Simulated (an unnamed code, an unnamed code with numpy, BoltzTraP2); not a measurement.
# Cu3SeI (invented, antiperovskite type): Seebeck coefficient, 300 K against p-type doping, fitted and tested on a withheld row

System: Cu3SeI (invented, antiperovskite type), 1 I, 1 Se and 3 Cu in the cell, space group Pm-3m. Cell as run: a = 4.642, b = 4.642, c = 4.642 Å, angles 90.0, 90.0, 90.0°, 5 atoms. From the study “Carriers in Cu3SeI (invented, antiperovskite type)”.

Method: DFT PBEsol, scalar-relativistic, plane waves, PAW (unnamed code). Settings shared by all rows: cutoff 420 eV. At 300 K and 1e18 cm⁻³ the holes give a Lorenz number of 2.53e-8 V²/K², against 1.86e-8 for one parabolic band: non-parabolic or further bands raise it, and so does an edge that the interpolation resolves poorly, so the value is rough. Semilocal functionals usually give gaps that are too small, and light masses that are too light along with them. Spin–orbit coupling is left out, which can shift and split bands of the heavier elements. The structure was built on a prototype and is not known to exist; its stability against other structures was not tested.

Boltzmann transport in rigid bands with a constant relaxation time, without phonon drag. Mean of the diagonal.

The table, with one value held back:

```csv
p-type doping (cm⁻³),"Seebeck coefficient, 300 K (μV/K)"
1.000e17,761.5
1.000e18,589.4
3.000e18,?
1.000e19,394.1
3.000e19,305.5
1.000e20,219.7
3.000e20,161.3
1.000e21,125.8
```

Q: What Seebeck coefficient, 300 K should the row at p-type doping = 3.000e18 cm⁻³ hold? Fit a suitable law to the other rows.

**Law.** For a non-degenerate semiconductor the Seebeck coefficient moves by (k/e) ln 10 = 198 μV/K for each decade of carriers, a straight line in log10 n. Only rows with |S| over 200 μV/K (a picked bound, near the onset of degeneracy) and past any maximum of |S| are used. In symbols, S = c0 + c1 log10 n, with Seebeck coefficient, 300 K in μV/K.

**Fit.** Least squares on 5 rows: the means are 18.6954 for log10 n and 454.04 for the value; the sums about the means are Sxx = 5.76362 and Sxy = -1055.47. So c1 = Sxy/Sxx = -183.127 and c0 = 454.04 − c1 × 18.6954 = 3877.67.

```csv
p-type doping (cm⁻³),log10 n,computed,fit,computed − fit
1.000e17,17,761.5,764.51,-3.01
1.000e18,18,589.4,581.38,8.02
1.000e19,19,394.1,398.26,-4.16
3.000e19,19.477,305.5,310.91,-5.41
1.000e20,20,219.7,215.13,4.57
```

The slope is -183 μV/K a decade, 92 % of the non-degenerate 198.

**Prediction.** At p-type doping = 3.000e18 cm⁻³, log10 n = 18.477, so the law predicts 494.03 μV/K. The computed value is 495.6 μV/K, 1.57 above the prediction (0.3 % of it). The row lies between fitted rows, so this is an interpolation. The miss is smaller than the rms residual of the fit, 5.30.

Wall times in the study that this comes from, which may hold more runs than are used here (unnamed code, PBEsol, Cu3SeI, 5 atoms, cutoff 420 eV), all on 4 threads of Intel Xeon Platinum 8488C (Sapphire Rapids), shared host:

| run | k-mesh | dense mesh | runs | wall time |
| --- | --- | --- | --- | --- |
| SCF | 4×4×4 | – | 1 | 1.1 s |
| cell relaxation | 4×4×4 | – | 1 | 9.1 s |
| cell relaxation | 8×8×8 | – | 2 | 6.6 to 6.7 s each |
| SCF, dense-mesh levels and bands, from a saved state | 8×8×8 | 12×12×12 | 1 | 5.1 s |
| SCF and states at listed k-points, from a saved state | 8×8×8 | – | 3 | 2.3 to 7.9 s each |

[Launcher and loader lines and one remark on files are left out of these logs.]

[Logs are printed without paths, hosts, clocks, repeated set-up lines and the standing remarks that a program may print on its own settings, such as how far it seeks lower states.]

[Hosts, paths, dates, database ids (printed as entryN), source tags and the programs' standing remarks are cut or masked in the printed files.]
